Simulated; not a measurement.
```xyz
6
Lattice="3.725 0.000 0.000 -1.862 3.226 0.000 0.000 0.000 49.156" Properties=species:S:1:pos:R:3 subject="The stack of 1T-PbSeTe under 1T-ZrS2, shifted by a third of the diagonal under a gate" method="plane-wave DFT, PBE-D3(BJ), built-in PAW (and 1 further level or step)" program="unnamed code" settings_of_one_run="cutoff 420 eV, 48×48×1 k-mesh, Fermi-Dirac occupations, smearing width 0.02585 eV, 2 layers, stack of 1T-PbSeTe under 1T-ZrS2, shifted by a third of the diagonal, gates one, above, added electrons 0, PAW set soft 2, distance from the layer to a gate 6 Å" cost="10 runs, 22 min in all on 8 threads of Arm Neoverse V2, shared host (the runs of this entry)" notes="The program’s warnings: xc potential rough in thin density. The main runs have no spin polarisation; a magnetic state could lie lower and would change these results. Spin-orbit coupling is left out, which matters for the bands of elements this heavy." gap_with_uncharged_gates="none" gate_voltage_at_6x1e13_holes_per_cm2="-6.13 V" gate_voltage_at_6x1e13_electrons_per_cm2="+5.83 V" total_capacitance_near_4x1e13_holes_per_cm2="1.56 µF/cm²"
Te    1.862    1.075   19.600
Pb    0.000    0.000   22.096
Se    0.000    2.151   23.837
S     0.000    0.000   26.714
Zr    0.000    2.151   28.134
S     1.862    1.075   29.556
```

[Logs are printed without paths, hosts, clocks, repeated set-up lines and the standing remarks that a program may print on its own settings, such as how far it seeks lower states.]

[Hosts, paths, dates, database ids (printed as entryN), source tags and the programs' standing remarks are cut or masked in the printed files.]

[Maps of the electrostatic potential energy from the program leave out the sawtooth potential of an applied field or a dipole correction, so their vacuum need not be flat; planar profiles and work functions include it.]
